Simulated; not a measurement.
# 1T-VSeTe monolayer in a perpendicular field

Aim: how the 1T-VSeTe monolayer screens a field along its normal, and what the field does to its bands. A positive field points along +c.

Program: an electronic-structure code. Level of theory: plane-wave DFT, PBE-D4, built-in PAW, in the first sound run; inputs show where later runs differ. Results are calculated unless marked as measured.

This is a report of a sequence of runs, with most program output left out.

### Step 1. Starting point

The cell holds 3 atoms: 1 Te, 1 V and 1 Se. Its edges and angles: a = 3.465 Å, b = 3.465 Å, c = 38.182 Å, α = 90.0°, β = 90.0°, γ = 120.0°. Vacuum lies along c.

### Step 2. Relaxation

The starting cell is a guess, so the in-plane lattice and the atoms are relaxed first, with the slab cut off from its images along the normal.

Contents of input.yaml:

```yaml
crystal:
  lattice:
    - [3.465, 0.0, 0.0]
    - [-1.7325, 3.0007780241, 0.0]
    - [0.0, 0.0, 38.1820456046]
  atoms:
    - { symbol: Te, position: [0.6666666667, 0.3333333333, 0.4530925393] }
    - { symbol: V, position: [0.0, 0.0, 0.5035363063], spin: 1.0 }
    - { symbol: Se, position: [0.3333333333, 0.6666666667, 0.5469074607] }
  periodic: [true, true, false]
magnetization:
  spin_polarized: true
kpoints:
  mp_grid: { grid: [12, 12, 1] }
hamiltonian:
  xc: pbe
  dispersion: d4
scf:
  occupations: { method: fermi_dirac, width: 0.05 }
  convergence: { dr2_threshold: 1.0e-09 }
relax:
  f_tol: 0.004
  max_steps: 90
  cell: {}
output:
  write_potential: true
  write_density: true
  volumetric_format: npy
```

Run with:

```sh
$ dft run input.yaml --threads 4 --pin off --max-ram 6144MiB --backend cpu --events-out ev --progress --plain --runs-dir out
```

The job ended after 67 s (4 threads of Intel Xeon Platinum 8488C (Sapphire Rapids), shared host; peak memory 0.97 GiB; 4.1 min of CPU time).

The steps of the relaxation:

| step | energy less that of the first step (eV) | largest force component (eV/Å) | volume (Å³) |
| --- | --- | --- | --- |
| 1 | 0.0000 | 1.6929 | 397.01 |
| 2 | -0.2188 | 0.3812 | 394.68 |
| 3 | -0.2314 | 0.0675 | 392.89 |
| 4 | -0.2320 | 0.0139 | 391.99 |
| 5 | -0.2321 | 0.0078 | 391.50 |
| 6 | -0.2321 | 0.0033 | 391.33 |
| 7* | -0.2319 | 0.0033 | 391.33 |

Relaxation steps marked * repeat the geometry before them on a plane-wave basis chosen anew for their cell, so energy and pressure can jump there.

Forces are held to the 6 operations that the run works with; a distortion that breaks them can't arise in this run.

| cell as run | before | after | change |
| --- | --- | --- | --- |
| a (Å) | 3.465 | 3.440 | -0.7 % |
| b (Å) | 3.465 | 3.440 | -0.7 % |

The atoms that moved most (Å, along periodic axes as changes of fractional coordinates times the final cell, across vacuum about the mean position):

| atom | dx | dy | dz | length |
| --- | --- | --- | --- | --- |
| Se3 | 0.000 | 0.000 | -0.155 | 0.155 |
| Te1 | 0.000 | 0.000 | 0.124 | 0.124 |
| V2 | 0.000 | 0.000 | 0.031 | 0.031 |

The relaxed structure:

```
Te V Se
1.0
     3.44014    0.00000    0.00000
    -1.72007    2.97925    0.00000
     0.00000    0.00000   38.18205
Te V Se
1 1 1
Direct
  0.66667 0.33333 0.45634
  0.00000 0.00000 0.50436
  0.33333 0.66667 0.54284
```

This step gave:

```yaml
energy_at_zero_smearing: -15363.9020 eV
total_moment: 0.8614 μB
site_moments: -0.05291, 0.8022, -0.02014 μB
```

Site moment by atom:

| atom | site moment (μB) |
| --- | --- |
| Te1 | -0.053 |
| V2 | 0.802 |
| Se3 | -0.020 |

The lattice constant a goes from 3.465 to 3.440 Å.

### Step 3. Atoms held, field 0

A sawtooth potential applies the field, turning back in the middle of the vacuum. With the dipole correction the typed value is the field outside the slab. The induced dipole is small, so the SCF threshold is tight.

The cell differs from the one that the last finished run ended in (c 38.182 → 21.303 Å).

Contents of input.yaml:

```yaml
crystal:
  lattice:
    - [3.4401358635, 0.0, 0.0]
    - [-1.7200679318, 2.9792450503, 0.0]
    - [0.0, 0.0, 21.3028700488]
  atoms:
    - { symbol: Te, position: [0.6666666667, 0.3333333333, 0.4224782848], spin: -0.05 }
    - { symbol: V, position: [0.0, 0.0, 0.5085547665], spin: 0.8 }
    - { symbol: Se, position: [0.3333333333, 0.6666666667, 0.5775217152], spin: -0.02 }
magnetization:
  spin_polarized: true
kpoints:
  mp_grid: { grid: [18, 18, 1] }
  band_path:
    path: [[0, 0, 0], [0.5, 0, 0], [0.33333333, 0.33333333, 0], [0, 0, 0]]
    npoints: 16
hamiltonian:
  xc: pbe
  dispersion: d4
scf:
  occupations: { method: fermi_dirac, width: 0.02585 }
  convergence: { dr2_threshold: 1.0e-10 }
efield:
  axis: 3
  dipole_correction: true
  ramp_position: 0.97
  ramp_width: 0.06
  amplitude: 0
output:
  dos: { projected: true, e_range: [-6, 5] }
  bader: true
  write_potential: true
  write_density: true
  volumetric_format: npy
  elf: true
```

The job ended after 29 s (4 threads; peak memory 0.89 GiB).

Numbers from this step:

| Quantity | Value |
| --- | --- |
| energy at zero smearing | -15363.9003 eV |
| total moment | 0.8621 μB |
| site moments | -0.05395, 0.8053, -0.02081 μB |
| work function, upper face | 4.962 eV |
| work function, lower face | 4.405 eV |
| dipole along the normal | -0.03155 e·Å |
| step between the vacuum levels | 0.5570 eV |

Running mean over a fixed 2.5 Å (it still follows the layers) of the planar mean; the ramp of the sawtooth is left out. Table of electron's electrostatic potential energy less the Fermi level by z:

| z (Å) | electron's electrostatic potential energy less the Fermi level (eV) |
| --- | --- |
| 2.96 | 4.40 |
| 3.40 | 4.40 |
| 3.85 | 4.40 |
| 4.14 | 4.40 |
| 4.59 | 4.40 |
| 5.03 | 4.40 |
| 5.47 | 4.39 |
| 5.92 | 4.35 |
| 6.21 | 4.27 |
| 6.66 | 3.93 |
| 7.10 | 2.85 |
| 7.54 | 1.51 |
| 7.99 | 0.622 |
| 8.43 | -0.823 |
| 8.73 | -1.80 |
| 9.17 | -3.18 |
| 9.62 | -4.24 |
| 10.06 | -5.04 |
| 10.50 | -6.06 |
| 10.80 | -6.25 |
| 11.24 | -6.18 |
| 11.69 | -5.78 |
| 12.13 | -4.26 |
| 12.57 | -2.20 |
| 12.87 | -0.863 |
| 13.31 | 0.945 |
| 13.76 | 2.58 |
| 14.20 | 3.99 |
| 14.65 | 4.71 |
| 15.09 | 4.90 |
| 15.39 | 4.93 |
| 15.83 | 4.95 |
| 16.27 | 4.96 |
| 16.72 | 4.96 |
| 17.16 | 4.96 |
| 17.46 | 4.96 |
| 17.90 | 4.96 |
| 18.34 | 4.96 |

The density of states has structure finer than the step of the table below, so its rows give means over 0.25 eV, whole bins alone (the curve runs from -6 to 1.99 eV). Peaks (eV: height): total -2.310: 7.53, -2.030: 7.37, 0.370: 8.82, 0.590: 6.43, 1.000: 5.78, 1.200: 9.45, 1.500: 10.7; up -4.590: 3.70, -2.690: 3.99, -2.310: 4.97, -0.400: 3.64, 0.370: 6.69, 0.480: 4.25, 0.590: 5.81; down -4.510: 3.29, -2.940: 2.23, -2.030: 6.08, 0.420: 3.01, 1.000: 5.12, 1.200: 9.00, 1.500: 10.7.

The density of states by energy, zero at the Fermi level; means over each step; values in states/eV a cell:

| energy (eV) | total | up | down |
| --- | --- | --- | --- |
| -5.75 | 0.639 | 0.364 | 0.275 |
| -5.50 | 0.779 | 0.395 | 0.383 |
| -5.25 | 1.00 | 0.579 | 0.425 |
| -5.00 | 1.65 | 0.860 | 0.785 |
| -4.75 | 2.85 | 1.51 | 1.33 |
| -4.50 | 3.73 | 1.87 | 1.86 |
| -4.25 | 2.02 | 0.813 | 1.21 |
| -4.00 | 1.37 | 0.753 | 0.614 |
| -3.75 | 1.14 | 0.612 | 0.527 |
| -3.50 | 2.53 | 1.48 | 1.06 |
| -3.25 | 3.32 | 1.80 | 1.51 |
| -3.00 | 2.50 | 0.917 | 1.58 |
| -2.75 | 2.77 | 1.73 | 1.04 |
| -2.50 | 4.08 | 2.16 | 1.92 |
| -2.25 | 4.78 | 2.30 | 2.48 |
| -2.00 | 3.49 | 1.38 | 2.11 |
| -1.75 | 3.20 | 1.58 | 1.62 |
| -1.50 | 1.46 | 0.653 | 0.808 |
| -1.25 | 1.24 | 0.761 | 0.477 |
| -1.00 | 1.41 | 0.833 | 0.580 |
| -0.75 | 1.52 | 0.902 | 0.616 |
| -0.50 | 2.10 | 1.73 | 0.370 |
| -0.25 | 1.78 | 1.29 | 0.486 |
| 0.00 | 1.37 | 0.525 | 0.850 |
| 0.25 | 3.18 | 1.86 | 1.32 |
| 0.50 | 4.97 | 3.59 | 1.38 |
| 0.75 | 1.77 | 1.34 | 0.438 |
| 1.00 | 2.56 | 0.703 | 1.86 |
| 1.25 | 3.49 | 0.572 | 2.92 |
| 1.50 | 4.42 | 0.514 | 3.90 |
| 1.75 | 1.15 | 1.15 | 0 |

Projected DOS per atom over height of the atomic layer and energy from the Fermi level. Layers: Te V Se from below.

Values in states/eV, 22 rows by 3 columns, each cell a mean:
```
0.20 0.91 0.37
0.48 2.45 0.46
0.56 2.28 0.35
0.39 1.69 0.23
0.49 3.53 0.34
0.15 1.03 0.14
0.24 1.49 0.30
0.41 0.87 0.22
0.44 0.69 0.20
0.63 0.43 0.36
1.26 0.73 1.04
1.48 1.31 1.47
1.11 1.30 1.48
0.57 0.78 1.06
0.94 0.84 1.38
0.49 0.45 0.72
0.50 0.29 0.54
1.03 0.52 1.19
1.08 0.46 1.50
0.74 0.29 0.39
0.45 0.17 0.17
0.25 0.09 0.08
```
Columns: height of the atomic layer (Å) from 9 to 12.3 (not evenly spaced); rows upwards: energy from the Fermi level (eV) from -5.96 to 1.96.

Projected DOS per atom, spin up over height of the atomic layer and energy from the Fermi level. Layers: Te V Se from below.

Ten even steps from '0' (0.04 states/eV) to '9' (2.26 states/eV), each cell a mean:
```
031
010
000
150
190
010
050
020
020
010
211
222
233
011
123
111
001
101
213
100
000
000
```
Columns: height of the atomic layer (Å) from 9 to 12.3 (not evenly spaced); rows upwards: energy from the Fermi level (eV) from -5.96 to 1.96.

Projected DOS per atom, spin down over height of the atomic layer and energy from the Fermi level. Layers: Te V Se from below.

Values in states/eV, 22 rows by 3 columns, each cell a mean:
```
0.01 0.17 0.06
0.37 2.18 0.28
0.36 2.08 0.16
0.06 0.36 0.03
0.12 1.28 0.16
0.09 0.64 0.10
0.09 0.25 0.05
0.25 0.21 0.09
0.26 0.16 0.09
0.38 0.15 0.21
0.63 0.34 0.59
0.79 0.69 0.88
0.49 0.51 0.73
0.32 0.37 0.59
0.49 0.32 0.65
0.19 0.16 0.32
0.28 0.12 0.25
0.57 0.28 0.73
0.50 0.19 0.66
0.36 0.12 0.16
0.24 0.07 0.07
0.11 0.03 0.03
```
Columns: height of the atomic layer (Å) from 9 to 12.3 (not evenly spaced); rows upwards: energy from the Fermi level (eV) from -5.96 to 1.96.

Deep bands are left out, so band numbers here count from the lowest band kept and differ from the log's. The electronic bands at the labelled points (eV, zero at the Fermi level; # counts the bands kept):

| point | up #5 | up #7 | up #8 | up #9 | down #5 | down #6 | down #7 | down #8 |
| --- | --- | --- | --- | --- | --- | --- | --- | --- |
| Γ | -0.54 | -0.24 | 1.36 | 1.36 | 0.33 | 0.33 | 0.51 | 1.35 |
| halfway | -1.73 | -0.66 | 0.49 | 1.01 | -1.66 | -0.49 | 0.08 | 1.18 |
| M | -2.37 | -0.74 | 0.30 | 0.63 | -2.32 | -0.73 | -0.30 | 1.20 |
| halfway | -2.47 | -0.20 | 0.40 | 0.50 | -2.36 | -2.33 | 0.46 | 1.26 |
| K | -2.68 | 0.22 | 0.22 | 0.33 | -2.54 | -2.44 | 0.97 | 1.14 |
| halfway | -1.94 | -0.39 | 0.36 | 0.82 | -1.76 | -1.35 | 0.41 | 0.99 |
| Γ | -0.54 | -0.24 | 1.36 | 1.36 | 0.33 | 0.33 | 0.51 | 1.35 |

Spin density in the ca plane at fractional y = 0.000, with atoms of V within 0.2 Å of it.

Ten even steps from '0' (-0.11 × 1e-1 e/Å³) to '9' (9.64 × 1e-1 e/Å³), each cell a mean:
```
00000000000000000014741000000000000000000000
00000000000000000001210000000000000000000000
00000000000000000000000000000000000000000000
00000000000000000000000000000000000000000000
00000000000000000000000000000000000000000000
00000000000000000000000000000000000000000000
00000000000000000000100000000000000000000000
00000000000000000002421000000000000000000000
00000000000000000015962000000000000000000000
```
Columns run along c (16.0 Å, from fractional 0.17 to 0.92 of the cell), rows up along a (3.4 Å). Atoms in or near the plane, at fractional coordinates: V at (0.51, 0.00).

ELF in the ca plane at fractional y = 0.000, with atoms of V within 0.2 Å of it. It is the smooth field of the valence electrons, not physical close to the nuclei.

Ten even steps from '0' (0.00) to '9' (0.74), each cell a mean:
```
00000000000000000012331699931210000000000000
00000000000000001345663366424542100000000000
00000000000000135777776311268886420000000000
00000000000001258987677533689999742000000000
00000000000001368987667644689999852000000000
00000000000000247887677422479998631000000000
00000000000000013566775223236764210000000000
00000000000000000123442589722321000000000000
00000000000000000012221799931110000000000000
```
Columns run along c (16.0 Å, from fractional 0.09 to 0.84 of the cell), rows up along a (3.4 Å). Atoms in or near the plane, at fractional coordinates: V at (0.51, 0.00).

Electrostatic potential energy in the ca plane at fractional y = 0.000, with atoms of V within 0.2 Å of it. With pseudopotentials it is smooth inside the atoms' cores, unlike the true potential.

Ten even steps from '0' (-27 eV) to '9' (5 eV), each cell a mean:
```
99999999999999999999985000027999999999999999
99999999999999999988887300168899999999999999
99999999999999999887677766678889999999999999
99999999999999999864457888886678999999999999
99999999999999999863357888876578999999999999
99999999999999999875567877887788999999999999
99999999999999999987777632478899999999999999
99999999999999999998886100048999999999999999
99999999999999999999985001017999999999999999
```
Columns run along c (16.0 Å, from fractional 0.09 to 0.84 of the cell; values clipped at the 3rd and 97th percentile), rows up along a (3.4 Å). Atoms in or near the plane, at fractional coordinates: V at (0.51, 0.00).

The work function of the upper face is 4.96 eV.

### Step 4. Single point, field 0.05 V/Å

Changes to input.yaml since step 3:

```diff
@@ -27,6 +27,4 @@
   ramp_width: 0.06
-  amplitude: 0
+  amplitude: 0.05
 output:
-  dos: { projected: true, e_range: [-6, 5] }
-  bader: true
   write_potential: true
@@ -34,2 +32 @@
   volumetric_format: npy
-  elf: true
```

Wall time 16 s (4 threads); peak memory 0.92 GiB.

The dipole is -0.0151 e·Å, 0.0164 e·Å from its value without field.

### Step 5. Single point, field -0.05 V/Å

Changes to input.yaml since step 4:

```diff
@@ -27,3 +27,3 @@
   ramp_width: 0.06
-  amplitude: 0.05
+  amplitude: -0.05
 output:
```

Run time: 15 s. Hardware: 4 threads; peak memory 0.92 GiB.

The dipole is -0.0480 e·Å, -0.0164 e·Å from its value without field.

### Step 6. Single point, field 0.1 V/Å

Changes to input.yaml since step 5:

```diff
@@ -25,5 +25,5 @@
   dipole_correction: true
-  ramp_position: 0.97
-  ramp_width: 0.06
-  amplitude: -0.05
+  ramp_position: 0.9484
+  ramp_width: 0.0948
+  amplitude: 0.1
 output:
```

Elapsed: 16 s, on 4 threads; peak memory 0.91 GiB.

The dipole is 0.00127 e·Å, 0.0328 e·Å from its value without field.

### Step 7. Single point, field 0.2 V/Å

Changes to input.yaml since step 6:

```diff
@@ -27,3 +27,3 @@
   ramp_width: 0.0948
-  amplitude: 0.1
+  amplitude: 0.2
 output:
```

It took 16 s on 4 threads; peak memory 0.92 GiB.

The dipole is 0.0341 e·Å, 0.0657 e·Å from its value without field.

### Step 8. Atoms held, field 0.3 V/Å

Changes to input.yaml since step 7:

```diff
@@ -25,6 +25,8 @@
   dipole_correction: true
-  ramp_position: 0.9484
-  ramp_width: 0.0948
-  amplitude: 0.2
+  ramp_position: 0.945
+  ramp_width: 0.1016
+  amplitude: 0.3
 output:
+  dos: { projected: true, e_range: [-6, 5] }
+  bader: true
   write_potential: true
@@ -32 +34,2 @@
   volumetric_format: npy
+  elf: true
```

Run time: 22 s. Hardware: 4 threads; peak memory 0.91 GiB; 85 s of CPU time.

The dipole is 0.0670 e·Å, 0.0986 e·Å from its value without field.

### Step 9. Response, atoms held

This step: plane-wave DFT, PBE-D4, built-in PAW; response to a field along the normal, atoms held.

The dipoles give the slope, and the difference of two potentials shows where the field is screened.

Numbers from this step:

| Property | Result |
| --- | --- |
| equivalent conductor thickness p/(ε₀AE) | 5.794 Å |
| distance between the outer atoms | 3.303 Å |

Table of dipole of the cell by applied field:

| applied field (V/Å) | dipole of the cell (e·Å) |
| --- | --- |
| -0.050 | -0.0480 |
| 0.000 | -0.0316 |
| 0.050 | -0.0151 |
| 0.100 | 0.00127 |
| 0.200 | 0.0341 |
| 0.300 | 0.0670 |

Total moment against applied field:

| applied field (V/Å) | total moment (μB) |
| --- | --- |
| -0.050 | 0.861 |
| 0.000 | 0.862 |
| 0.050 | 0.863 |
| 0.100 | 0.864 |
| 0.200 | 0.865 |
| 0.300 | 0.867 |

Local field over the applied field, running mean. From the potentials at -0.05 and 0.05 V/Å; running mean over 2.5 Å. The local field over applied field by z:

z (Å), local field over applied field and a bar:
```
     4.14      0.999 ##############################
     4.44      0.997 ##############################
     4.88      0.993 ##############################
     5.18      0.987 ##############################
     5.62      0.968 #############################
     5.92      0.944 ############################
     6.21      0.906 ###########################
     6.66      0.812 ########################
     6.95      0.725 ######################
     7.25      0.626 ###################
     7.69      0.472 ##############
     7.99      0.368 ###########
     8.43      0.224 ######
     8.73      0.143 ####
     9.02      0.085 ##
     9.47      0.047 #
     9.76      0.037 
    10.06      0.029 
    10.50      0.022 
    10.80      0.025 
    11.24      0.039 #
    11.54      0.052 #
    11.83      0.069 #
    12.28      0.133 ###
    12.57      0.208 ######
    12.87      0.302 #########
    13.31      0.457 #############
    13.61      0.562 #################
    14.05      0.716 #####################
    14.35      0.807 ########################
    14.65      0.878 ##########################
    15.09      0.945 ############################
    15.39      0.969 #############################
    15.68      0.983 ##############################
    16.13      0.993 ##############################
    16.42      0.997 ##############################
    16.86      0.999 ##############################
    17.16      0.999 ##############################
```

Electrons, planar mean, per unit field. The induced electron density by z:

| z (Å) | induced electron density (e/Å³ per V/Å) |
| --- | --- |
| 4.5 | 1.4e-5 |
| 5.0 | 4.2e-5 |
| 5.5 | 1.2e-4 |
| 6.0 | 3.3e-4 |
| 6.5 | 8.1e-4 |
| 7.0 | 0.00184 |
| 7.5 | 0.00321 |
| 8.0 | 0.00298 |
| 8.5 | 8.4e-4 |
| 9.0 | 7.0e-4 |
| 9.5 | 5.0e-4 |
| 10.0 | -7.0e-4 |
| 10.5 | -5.6e-4 |
| 11.0 | 7.6e-4 |
| 11.5 | 7.6e-5 |
| 12.0 | -6.5e-4 |
| 12.5 | -7.7e-4 |
| 13.0 | -0.00282 |
| 13.5 | -0.00349 |
| 14.0 | -0.00197 |
| 14.5 | -8.3e-4 |
| 15.0 | -3.1e-4 |
| 15.5 | -1.1e-4 |
| 16.0 | -3.8e-5 |
| 16.5 | -1.2e-5 |
| 17.0 | -4.0e-6 |

By hand: between -0.05 and 0.05 V/Å the dipole changes by 0.03281 e·Å, a slope of 0.3281 e·Å²/V. A perfect conductor of thickness t has p = ε₀AEt, so t = 180.95 × 0.3281 / 10.249 = 5.79 Å (e/ε₀ = 180.95 V·Å, A in Å²).

The induced dipole is that of a conductor 5.79 Å thick.

### Step 10. Field on, atoms free, field 0.1 V/Å

This step: plane-wave DFT, PBE-D4, built-in PAW.

Now the atoms may follow the field. A weak field makes forces of meV/Å to tens of meV/Å, so the force tolerance is set well below the usual one.

input.yaml, the sections that differ from step 8:

```yaml
kpoints:
  mp_grid: { grid: [12, 12, 1] }
efield:
  axis: 3
  dipole_correction: true
  ramp_position: 0.9484
  ramp_width: 0.0948
  amplitude: 0.1
relax:
  f_tol: 0.001
  max_steps: 60
output:
  write_potential: true
  write_density: true
  volumetric_format: npy
# crystal, magnetization, hamiltonian, scf: as in step 8
```

It took 20 s on 4 threads; peak memory 0.71 GiB.

Hardly anything moved in the relaxation; the energy changed by under 0.2 meV an atom.

Numbers from this step:

```
energy at zero smearing : -15363.9020 eV
total moment            : 0.8973 μB
site moments            : -0.05494, 0.8342, -0.02054 μB
dipole along the normal : 0.001691 e·Å
```

The relaxation took 4 steps and lowered the energy by 2.0e-5 eV; the largest force on the free atoms ends at 1.9e-4 eV/Å.

The dipole is 0.00169 e·Å, 0.0332 e·Å from its value without field.

### Step 11. Relaxing in the field, field -0.1 V/Å

The opposite sign, again from the field-free geometry; the difference of the two cancels what relaxes without a field.

Changes to input.yaml since step 10:

```diff
@@ -24,3 +24,3 @@
   ramp_width: 0.0948
-  amplitude: 0.1
+  amplitude: -0.1
 relax:
```

Run time: 19 s. Hardware: 4 threads; peak memory 0.71 GiB; 71 s of CPU time.

No atom moved by 0.005 Å in the relaxation.

This step gave:

* energy at zero smearing: -15363.9082 eV
* total moment: 0.8959 μB
* site moments: -0.05505, 0.8339, -0.02125 μB
* dipole along the normal: -0.06396 e·Å

The relaxation took 4 steps and lowered the energy by 1.7e-5 eV; the largest force on the free atoms ends at 8.5e-4 eV/Å.

The dipole is -0.0640 e·Å, -0.0324 e·Å from its value without field.

[end of part 1 of 2]

[Logs are printed without paths, hosts, clocks, repeated set-up lines and the standing remarks that a program may print on its own settings, such as how far it seeks lower states.]

[Hosts, paths, dates, database ids (printed as entryN), source tags and the programs' standing remarks are cut or masked in the printed files.]

[Maps of the electrostatic potential energy from the program leave out the sawtooth potential of an applied field or a dipole correction, so their vacuum need not be flat; planar profiles and work functions include it.]

[The density of states shown here was stored with 400 of the rows of the run's finer table, so its peaks can read low, often by over a quarter, or be missed, and its means over a window can be off by a tenth or more.]
